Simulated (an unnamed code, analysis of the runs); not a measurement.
# From contact to tunnelling in a linear Pd-F chain, part 3 of 5

How fast does the current decay across a gap in a linear Pd-F chain?

unnamed code; DFT PBE, plane waves, PAW; relaxation of a chain's period (the session's first sound run).

So far, conductance of the junction (G₀): step 4 (the open system, stretch of the bond -0.2 Å) 1.39. Also slowest decay in the lead at the energy nearest the Fermi level (Å⁻¹): step 3 (the perfect wire) 0.285.

## Step 5: The open system, stretch of the bond 0.3 Å

Level of this step: DFT PBE, plane waves, PAW; transmission of a junction in a chain (unnamed code).

The bond is now opened by 0.3 Å, the other bonds kept.

The cell differs from the one that the last finished run ended in (c 31.876 → 32.376 Å).

input.yaml reads:

```yaml
crystal:
  lattice:
    - [7.5, 0.0, 0.0]
    - [0.0, 7.5, 0.0]
    - [0.0, 0.0, 32.3760527331]
  atoms:
    - { symbol: Pd, position: [0.5, 0.5, 0.0], spin: 0.58 }
    - { symbol: F, position: [0.5, 0.5, 0.061920868], spin: 0.12 }
    - { symbol: Pd, position: [0.5, 0.5, 0.123841737], spin: 0.58 }
    - { symbol: F, position: [0.5, 0.5, 0.185762605], spin: 0.12 }
    - { symbol: Pd, position: [0.5, 0.5, 0.247683473], spin: 0.58 }
    - { symbol: F, position: [0.5, 0.5, 0.309604341], spin: 0.12 }
    - { symbol: Pd, position: [0.5, 0.5, 0.37152521], spin: 0.58 }
    - { symbol: F, position: [0.5, 0.5, 0.433446078], spin: 0.12 }
    - { symbol: Pd, position: [0.5, 0.5, 0.504633054], spin: 0.58 }
    - { symbol: F, position: [0.5, 0.5, 0.566553922], spin: 0.12 }
    - { symbol: Pd, position: [0.5, 0.5, 0.62847479], spin: 0.58 }
    - { symbol: F, position: [0.5, 0.5, 0.690395659], spin: 0.12 }
    - { symbol: Pd, position: [0.5, 0.5, 0.752316527], spin: 0.58 }
    - { symbol: F, position: [0.5, 0.5, 0.814237395], spin: 0.12 }
    - { symbol: Pd, position: [0.5, 0.5, 0.876158263], spin: 0.58 }
    - { symbol: F, position: [0.5, 0.5, 0.938079132], spin: 0.12 }
magnetization:
  spin_polarized: true
kpoints:
  mp_grid: { grid: [1, 1, 4] }
scf:
  occupations: { method: fermi_dirac, width: 0.05 }
hamiltonian:
  xc: pbe
output:
  transmission:
    e_range: [-2, 2]
    de: 0.035
    kmesh: [1, 1]
    reduced_basis: true
    leads: [[14, 0]]
  dos: { projected: true, e_range: [-4, 3] }
  write_potential: true
  write_density: true
  volumetric_format: npy
```

Run with:

```sh
dft run input.yaml --threads 4 --pin off --max-ram 8192MiB --backend cpu --events-out ev --progress --plain --runs-dir out
```

Numbers of over 12 decimals in the logs are rounded to 6 here.

The log of the run:

```text
[...]
Crystal: 16 atoms, lattice volume = 1821.153 Å³
Basis set: ecut = 420 eV, 35573 PW (Γ)
Bands: 124, of which v1, the nominal top of the filled ones, is band 100 counted from 1 (99 counted from 0)
Symmetry: 8 space group operations
[...]
k-points: 3 of 4 (time reversal used)
[...]
Starting moments: Σ|m| = 5.6 μB on 16 of 16 sites
[...]
SCF iter   1: F=—  HF=-62246.422789 eV  |F-HF|=—  |Δ(HF+E_count)|=         —  Δρ=3.47e-2 (↑2.71e-2 ↓3.47e-2)  dr2=7.63e1  dr2_m=8.00e-1  M=7.440 μB ∫|m|=7.490 μB  β_m=0.30  ethr=3.10e-3  ⟨swp⟩=6.3  Hψ=2951  notcnv=0
[...]
SCF iter  15: F=—  HF=-62228.741421 eV  |F-HF|=—  |Δ(HF+E_count)|=   3.05e-3  Δρ=2.45e-3 (↑9.91e-4 ↓2.45e-3)  dr2=8.63e-1  dr2_m=9.41e-3  M=7.973 μB ∫|m|=7.985 μB  β_m=0.30  ethr=3.27e-5  ⟨swp⟩=1.0  Hψ=658  notcnv=0  defer=86
[...]
spin-set hold released at iteration 15 (site moments' squared step at or under half its running peak, from the soft ceiling on): the magnetisation degrees of freedom join the quasi-Newton model from the next iteration; the mixer history was flushed
SCF iter  16: F=—  HF=-62228.731765 eV  |F-HF|=—  |Δ(HF+E_count)|=   9.66e-3  Δρ=1.64e-3 (↑1.13e-3 ↓1.64e-3)  dr2=5.73e-1  dr2_m=1.38e-3  M=7.975 μB ∫|m|=7.987 μB  β_m=0.56  ethr=3.27e-5  ⟨swp⟩=2.0  Hψ=692  notcnv=0  defer=86
[...]
SCF iter  32: F=-62228.729294 eV  HF=-62228.729294 eV  |F-HF|=5.14e-8  |Δ(HF+E_count)|=   1.29e-8  Δρ=9.38e-7 (↑9.38e-7 ↓8.99e-7)  dr2=5.45e-8  dr2_m=4.51e-9  M=7.978 μB ∫|m|=7.990 μB  ethr=5.00e-11  ⟨swp⟩=13.7  Hψ=2981  notcnv=0
SCF 1 converged in 32 iterations: F = -62228.729294 eV  dr2 = 5.45e-8
[...]
transmission: 80 of 480 steps passed
transmission: 120 of 480 steps passed
[...]
transmission: 480 of 480 steps passed
[...]
SCF converged after 32 iterations
Magnetization: 7.9777 μB (103.9889 up, 96.0111 down)
Absolute magnetization: 7.9901 μB (∫|ρ↑−ρ↓|, with the PAW one-centre terms)
[...]
Per-site moments (μB) at R_I (Å): [(0.574458, 0.826961), (0.116786, 0.826961), (0.576039, 0.826961), (0.121099, 0.826961), (0.580935, 0.826961), (0.123233, 0.826961), (0.610665, 0.826961), (0.095653, 0.826961), (0.544465, 0.826961), (0.119870, 0.826961), (0.573255, 0.826961), (0.118956, 0.826961), (0.577836, 0.826961), (0.118500, 0.826961), (0.574458, 0.826961), (0.117779, 0.826961)]
Free energy (F): -62228.729294 eV
[...]
Internal energy: -62228.543251 eV  (E = F + TS)
E sigma→0 (E₀):  -62228.636273 eV
Entropy (-TS):   -0.186043 eV (-11.628 meV/atom)
Fermi energy:    -3.294051 eV
[...]
--- Band table (eV; the first three rows and the last of 6) ---
  k-point 0 ↑: bands = [... 96 lower, -3.8194, -3.8098, -3.8098, -3.6721, -3.6721, -3.6510, -3.6141, -3.5372, ... 20 higher]
  k-point 1 ↑: bands = [... 96 lower, -3.8279, -3.7541, -3.7541, -3.6839, -3.6813, -3.6813, -3.5911, -3.5419, ... 20 higher]
  k-point 2 ↑: bands = [... 96 lower, -3.7806, -3.7202, -3.7133, -3.7133, -3.7049, -3.7049, -3.5733, -3.5499, ... 20 higher]
  k-point 2 ↓: bands = [... 96 lower, -3.2127, -3.2127, -3.1874, -3.1874, -3.0985, -3.0659, -2.9128, -2.9111, ... 20 higher]
--- Transmission ---
  basis      : 497 plane waves across, 40 finite elements along
  points     : 1, standing for a mesh of 1 x 1
[...]
filled         : 12.1 meV under the level at which it is neutral
    channels       : 0.000000e0 up, 3.000000e0 down
[...]
slowest decay  : 0.2824 /Å at (0.0000, 0.0000)
  junction   : crystal 0 to crystal 0, 1.70 to 30.07 Å
    transmission   : 0.000000e0 up, 2.482052e0 down
[...]
conductance    : 1.6844e14 S/m² at 300 K (1.6531e14 on every other energy)
[...]
resistance     : 1.0867e-3 Ω µm² beyond half of each lead's own
```

Elapsed: 2.1 min, on 4 threads of Arm Neoverse V2, shared host; peak memory 4 GiB.

This step gave:

| Quantity | Value |
| --- | --- |
| energy at zero smearing | -62228.6363 eV |
| total moment | 7.978 μB |
| absolute moment | 7.990 μB |
| transmission at the energy nearest the Fermi level, spin down | 2.482 |
| step of the lead's Hamiltonian | 16.9 meV |
| conductance of the lead as this run defines it | 1.497 G₀ |
| slowest decay in the lead at the energy nearest the Fermi level | 0.2824 Å⁻¹ |
| conductance of the junction | 1.223 G₀ |

Table of transmission by energy, zero at the Fermi level:

```tsv
energy (eV)	spin up	spin down
-2.000	0	0
-1.895	0	0
-1.790	0	0
-1.685	0	0
-1.615	0	0
-1.510	0	0
-1.405	0.627	0
-1.300	0.895	0
-1.195	2.05	0
-1.090	2.32	0
-0.985	2.50	0
-0.915	2.59	0.534
-0.810	2.68	1.03
-0.705	2.74	1.40
-0.635	2.75	1.58
-0.600	2.74	1.64
-0.495	2.64	2.28
-0.390	2.17	2.32
-0.285	0.642	2.30
-0.215	0	2.30
-0.110	0	2.36
-0.005	0	2.48
0.030	0	2.50
0.100	0	2.19
0.205	0	0.836
0.310	0	0.983
0.415	0	0
0.485	0	0
0.590	0	0
0.695	0	0
0.800	0	0
0.905	0	0
1.010	0	0
1.115	0	0
1.185	0	0
1.290	0	0
1.395	0	0
1.500	0	0
1.605	0	0
1.710	0	0
1.815	0	0
1.885	0	0
```

Projected DOS an atom over height of the atomic layer and energy from the Fermi level. Layers: Pd F Pd F Pd F Pd F Pd F Pd F Pd F Pd F (hydrogen named only where alone); broadened by a Gaussian of 0.15 eV, since few k-points sample the long cell.

Values in states/eV, 22 rows by 16 columns, each cell a mean:
```
0.00 0.00 0.00 0.00 0.00 0.00 0.00 0.00 0.00 0.00 0.00 0.00 0.00 0.00 0.00 0.00
0.00 0.00 0.00 0.00 0.00 0.00 0.00 0.00 0.00 0.00 0.00 0.00 0.00 0.00 0.00 0.00
0.01 0.00 0.01 0.00 0.01 0.00 0.01 0.00 0.01 0.00 0.01 0.00 0.01 0.00 0.01 0.00
0.18 0.04 0.16 0.03 0.17 0.04 0.19 0.03 0.19 0.04 0.19 0.04 0.16 0.03 0.17 0.04
0.92 0.20 0.88 0.19 0.88 0.21 0.97 0.16 0.88 0.21 0.91 0.19 0.85 0.20 0.91 0.20
1.84 0.42 1.80 0.43 1.87 0.44 1.94 0.35 1.75 0.43 1.83 0.43 1.84 0.42 1.83 0.43
2.49 0.50 2.29 0.49 2.46 0.51 2.56 0.47 3.21 0.56 2.51 0.50 2.28 0.49 2.48 0.51
5.36 0.69 5.03 0.68 5.09 0.67 5.33 0.70 8.18 0.76 4.97 0.66 4.94 0.68 5.19 0.68
8.28 0.55 8.20 0.53 8.37 0.54 8.50 0.63 8.77 0.56 8.23 0.52 8.27 0.55 8.33 0.53
7.27 0.30 7.23 0.31 7.34 0.26 6.48 0.39 8.20 0.26 7.41 0.32 7.22 0.30 7.38 0.30
6.31 0.17 6.57 0.20 6.34 0.12 6.45 0.23 3.82 0.12 6.42 0.21 6.55 0.17 6.31 0.17
2.26 0.08 2.69 0.06 2.47 0.06 1.97 0.11 1.34 0.06 2.53 0.07 2.74 0.08 2.30 0.08
0.61 0.01 0.65 0.01 0.52 0.01 0.23 0.02 0.26 0.01 0.52 0.01 0.66 0.01 0.62 0.01
0.03 0.00 0.03 0.00 0.02 0.00 0.01 0.00 0.01 0.00 0.02 0.00 0.03 0.00 0.03 0.00
0.00 0.00 0.00 0.00 0.00 0.00 0.00 0.00 0.00 0.00 0.00 0.00 0.00 0.00 0.00 0.00
0.00 0.00 0.00 0.00 0.00 0.00 0.00 0.00 0.00 0.00 0.00 0.00 0.00 0.00 0.00 0.00
0.00 0.00 0.00 0.00 0.00 0.00 0.00 0.00 0.00 0.00 0.00 0.00 0.00 0.00 0.00 0.00
0.00 0.00 0.00 0.00 0.00 0.00 0.00 0.00 0.00 0.00 0.00 0.00 0.00 0.00 0.00 0.00
0.00 0.00 0.00 0.00 0.00 0.02 0.04 0.45 0.01 0.01 0.00 0.00 0.00 0.00 0.00 0.00
0.00 0.00 0.00 0.01 0.02 0.23 0.37 4.13 0.10 0.05 0.00 0.00 0.00 0.00 0.00 0.00
0.00 0.00 0.00 0.02 0.04 0.38 0.63 6.48 0.16 0.08 0.01 0.00 0.00 0.00 0.00 0.00
0.00 0.00 0.00 0.01 0.02 0.15 0.26 2.56 0.07 0.03 0.00 0.00 0.00 0.00 0.00 0.00
```
Columns: height of the atomic layer (Å) from 0 to 30.4 (not evenly spaced); rows upwards: energy from the Fermi level (eV) from -3.98 to 1.47.

Site moment by atom:

```tsv
atom	site moment (μB)
Pd1	0.574
F2	0.117
Pd3	0.576
F4	0.121
Pd5	0.581
F6	0.123
Pd7	0.611
F8	0.096
Pd9	0.544
F10	0.120
Pd11	0.573
F12	0.119
Pd13	0.578
F14	0.119
Pd15	0.574
F16	0.118
```

The conductance is 1.22 G₀, with 0 spin-up and 3 spin-down channels open in the lead. The conductance is 0.88 times that of the last run that gave one. The lead's Hamiltonian steps by 16.9 meV, which the program lets pass, though it counts in the error estimate.

## Step 6: Landauer integrals

This step: Landauer integrals over the computed T(E), interpolated linearly between its energies (analysis of the runs above).

Conductance and thermopower are moments of T(E) over the thermal window; sliding the window along E stands for a gate that leaves T(E) rigid.

Numbers from this step:

```yaml
conductance_at_300_k_interpolated_from_t_e: 1.220 G₀
thermopower_at_300_k: 2.502 μV/K
lorenz_number_over_l0: 0.9230
spin_polarisation_of_the_transmission: -100 %
```

T(E) held rigid; rough near sharp steps of T(E). Table of conductance at 300 K by shift of the leads' level:

```tsv
shift of the leads' level (eV)	conductance at 300 K (G₀)
-1.550	0.0136
-1.500	0.0670
-1.450	0.188
-1.400	0.307
-1.350	0.411
-1.250	0.851
-1.200	1.00
-1.150	1.08
-1.100	1.14
-1.050	1.20
-1.000	1.26
-0.950	1.38
-0.900	1.58
-0.850	1.74
-0.750	1.98
-0.700	2.07
-0.650	2.14
-0.600	2.18
-0.550	2.24
-0.500	2.34
-0.450	2.35
-0.400	2.12
-0.350	1.72
-0.300	1.48
-0.200	1.20
-0.150	1.17
-0.100	1.19
-0.050	1.21
0.000	1.22
0.050	1.17
0.100	0.961
0.150	0.649
0.200	0.478
0.300	0.466
0.350	0.421
0.400	0.236
0.450	0.0605
0.500	0.00992
```

T(E) held rigid; rough near sharp steps of T(E). Thermopower at 300 K against shift of the leads' level:

```tsv
shift of the leads' level (eV)	thermopower at 300 K (μV/K)
-1.550	-327
-1.500	-190
-1.400	-52.2
-1.350	-49.2
-1.250	-34.9
-1.200	-16.2
-1.150	-9.76
-1.050	-7.10
-1.000	-10.1
-0.900	-17.2
-0.850	-12.1
-0.750	-7.36
-0.700	-5.67
-0.650	-4.04
-0.550	-4.92
-0.500	-3.92
-0.400	22.6
-0.350	27.9
-0.300	18.8
-0.200	8.49
-0.150	0.765
-0.050	-1.90
0.000	2.50
0.100	40.5
0.150	55.8
0.200	27.4
0.300	5.16
0.350	38.0
0.450	256
0.500	415
```

The two levels move by half the bias each and T(E) is held rigid. Table of current from the zero-bias T(E) by bias:

```tsv
bias (V)	current from the zero-bias T(E) (μA)
0.000	0
0.100	9.38
0.200	18.2
0.300	25.9
0.400	32.6
0.500	39.2
0.600	46.4
0.700	54.3
0.800	63.0
0.900	72.3
1.000	81.6
1.100	90.5
1.200	99.0
1.300	107
1.400	116
1.500	123
1.600	131
1.700	138
1.800	144
1.900	150
2.000	155
```

By hand, Mott's formula: S = −(π²k²T/3e) d ln T/dE, and π²k²T/3e = 7.33 μV/K × eV at 300 K. The computed T is 2.40 at -0.075 eV and 2.45 at +0.065 eV (both spins added), so d ln T/dE ≈ 0.165 per eV and S ≈ -1.21 μV/K, against 2.50 from the integrals. The signs differ: ln T is not straight over the thermal window, so the sign is not firm.

The thermopower is 2.50 μV/K. The Lorenz ratio is 0.92, where the Wiedemann-Franz law gives 1. Moving the level by up to 0.1 eV either way gives -2.1 to 41 μV/K.

## Step 7: Transmission, stretch of the bond 0.7 Å

This step: DFT PBE, plane waves, PAW; transmission of a junction in a chain (unnamed code).

The bond is now opened by 0.7 Å, the other bonds kept.

The cell differs from the one that the last finished run ended in (c 32.376 → 32.776 Å).

input.yaml, the sections that differ from step 5:

```yaml
crystal:
  lattice:
    - [7.5, 0.0, 0.0]
    - [0.0, 7.5, 0.0]
    - [0.0, 0.0, 32.7760527331]
  atoms:
    - { symbol: Pd, position: [0.5, 0.5, 0.0], spin: 0.58 }
    - { symbol: F, position: [0.5, 0.5, 0.061165184], spin: 0.12 }
    - { symbol: Pd, position: [0.5, 0.5, 0.122330368], spin: 0.58 }
    - { symbol: F, position: [0.5, 0.5, 0.183495552], spin: 0.12 }
    - { symbol: Pd, position: [0.5, 0.5, 0.244660736], spin: 0.58 }
    - { symbol: F, position: [0.5, 0.5, 0.30582592], spin: 0.12 }
    - { symbol: Pd, position: [0.5, 0.5, 0.366991104], spin: 0.58 }
    - { symbol: F, position: [0.5, 0.5, 0.428156288], spin: 0.12 }
    - { symbol: Pd, position: [0.5, 0.5, 0.510678528], spin: 0.58 }
    - { symbol: F, position: [0.5, 0.5, 0.571843712], spin: 0.12 }
    - { symbol: Pd, position: [0.5, 0.5, 0.633008896], spin: 0.58 }
    - { symbol: F, position: [0.5, 0.5, 0.69417408], spin: 0.12 }
    - { symbol: Pd, position: [0.5, 0.5, 0.755339264], spin: 0.58 }
    - { symbol: F, position: [0.5, 0.5, 0.816504448], spin: 0.12 }
    - { symbol: Pd, position: [0.5, 0.5, 0.877669632], spin: 0.58 }
    - { symbol: F, position: [0.5, 0.5, 0.938834816], spin: 0.12 }
# magnetization, kpoints, scf, hamiltonian, output: as in step 5
```

The log of the run:

```text
[...]
Crystal: 16 atoms, lattice volume = 1843.653 Å³
Basis set: ecut = 420 eV, 36109 PW (Γ)
Bands: 124, of which v1, the nominal top of the filled ones, is band 100 counted from 1 (99 counted from 0)
Symmetry: 8 space group operations
[...]
k-points: 3 of 4 (time reversal used)
[...]
Starting moments: Σ|m| = 5.6 μB on 16 of 16 sites
[...]
filled         : 15.8 meV under the level at which it is neutral
    channels       : 0.000000e0 up, 3.000000e0 down
[...]
slowest decay  : 0.2805 /Å at (0.0000, 0.0000)
  junction   : crystal 0 to crystal 0, 1.70 to 30.47 Å
    transmission   : 0.000000e0 up, 1.150585e0 down
[...]
conductance    : 7.5700e13 S/m² at 300 K (7.5607e13 on every other energy)
[...]
resistance     : 8.3611e-3 Ω µm² beyond half of each lead's own
[key lines of the parts left out:]
SCF converged after 36 iterations
Magnetization: 7.9789 μB (103.9894 up, 96.0106 down)
Free energy (F): -62228.281044 eV
Fermi energy:    -3.334182 eV
```

Elapsed: 2.3 min, on 4 threads; peak memory 4.1 GiB.

Table of transmission by energy, zero at the Fermi level:

```tsv
energy (eV)	spin up	spin down
-2.00	0	0
-1.90	0	0
-1.79	0	0
-1.69	0	0
-1.58	0	0
-1.48	0	0
-1.37	0.111	0
-1.23	0.653	0
-1.12	0.822	0
-1.02	1.06	0
-0.92	1.31	0.0964
-0.81	1.49	0.225
-0.70	1.51	0.426
-0.60	1.57	0.698
-0.49	1.83	1.07
-0.39	0.699	1.05
-0.28	0.183	0.965
-0.18	0	0.933
-0.07	0	1.03
-0.01	0	1.15
0.07	0	1.04
0.17	0	0.315
0.28	0	0.481
0.38	0	0.801
0.48	0	0
0.59	0	0
0.69	0	0
0.80	0	0
0.91	0	0
1.01	0	0
1.11	0	0
1.22	0	0
1.36	0	0
1.47	0	0
1.57	0	0
1.68	0	0
1.78	0	0
1.89	0	0
1.99	0	0
```

The conductance is 0.550 G₀, with 0 spin-up and 3 spin-down channels open in the lead. The conductance is 0.45 times that of the last run that gave one. The lead's Hamiltonian steps by 28.5 meV, which the program calls too much for a lead. The largest term of the program's error estimate is 9 %.

## Step 8: Transmission between the leads, stretch of the bond 1.2 Å

The bond is now opened by 1.2 Å, the other bonds kept.

The cell differs from the one that the last finished run ended in (c 32.776 → 33.276 Å).

input.yaml, the sections that differ from step 7:

```yaml
crystal:
  lattice:
    - [7.5, 0.0, 0.0]
    - [0.0, 7.5, 0.0]
    - [0.0, 0.0, 33.2760527331]
  atoms:
    - { symbol: Pd, position: [0.5, 0.5, 0.0], spin: 0.58 }
    - { symbol: F, position: [0.5, 0.5, 0.060246127], spin: 0.12 }
    - { symbol: Pd, position: [0.5, 0.5, 0.120492254], spin: 0.58 }
    - { symbol: F, position: [0.5, 0.5, 0.180738381], spin: 0.12 }
    - { symbol: Pd, position: [0.5, 0.5, 0.240984508], spin: 0.58 }
    - { symbol: F, position: [0.5, 0.5, 0.301230635], spin: 0.12 }
    - { symbol: Pd, position: [0.5, 0.5, 0.361476761], spin: 0.58 }
    - { symbol: F, position: [0.5, 0.5, 0.421722888], spin: 0.12 }
    - { symbol: Pd, position: [0.5, 0.5, 0.518030985], spin: 0.58 }
    - { symbol: F, position: [0.5, 0.5, 0.578277112], spin: 0.12 }
    - { symbol: Pd, position: [0.5, 0.5, 0.638523239], spin: 0.58 }
    - { symbol: F, position: [0.5, 0.5, 0.698769365], spin: 0.12 }
    - { symbol: Pd, position: [0.5, 0.5, 0.759015492], spin: 0.58 }
    - { symbol: F, position: [0.5, 0.5, 0.819261619], spin: 0.12 }
    - { symbol: Pd, position: [0.5, 0.5, 0.879507746], spin: 0.58 }
    - { symbol: F, position: [0.5, 0.5, 0.939753873], spin: 0.12 }
# magnetization, kpoints, scf, hamiltonian, output: as in step 7
```

The log of the run:

```text
[...]
Crystal: 16 atoms, lattice volume = 1871.778 Å³
Basis set: ecut = 420 eV, 36599 PW (Γ)
Bands: 124, of which v1, the nominal top of the filled ones, is band 100 counted from 1 (99 counted from 0)
Symmetry: 8 space group operations
[...]
k-points: 3 of 4 (time reversal used)
[...]
Starting moments: Σ|m| = 5.6 μB on 16 of 16 sites
[...]
filled         : 17.3 meV under the level at which it is neutral
    channels       : 0.000000e0 up, 3.000000e0 down
[...]
slowest decay  : 0.2796 /Å at (0.0000, 0.0000)
  junction   : crystal 0 to crystal 0, 1.70 to 30.97 Å
    transmission   : 0.000000e0 up, 2.778650e-1 down
[...]
conductance    : 1.7979e13 S/m² at 300 K (1.7978e13 on every other energy)
[...]
resistance     : 5.0772e-2 Ω µm² beyond half of each lead's own
[key lines of the parts left out:]
SCF converged after 80 iterations
Magnetization: 7.9790 μB (103.9895 up, 96.0105 down)
Free energy (F): -62227.953422 eV
Fermi energy:    -3.374045 eV
```

Run time: 11 min. Hardware: 4 threads; peak memory 5.1 GiB; 39 min of CPU time.

The conductance is 0.131 G₀, with 0 spin-up and 3 spin-down channels open in the lead. The conductance is 0.24 times that of the last run that gave one. The lead's Hamiltonian steps by 33.0 meV, which the program calls too much for a lead. The largest term of the program's error estimate is 13 %.

[end of part 3 of 5]

[Logs are printed without paths, hosts, clocks, repeated set-up lines and the standing remarks that a program may print on its own settings, such as how far it seeks lower states.]

[Hosts, paths, dates, database ids (printed as entryN), source tags and the programs' standing remarks are cut or masked in the printed files.]
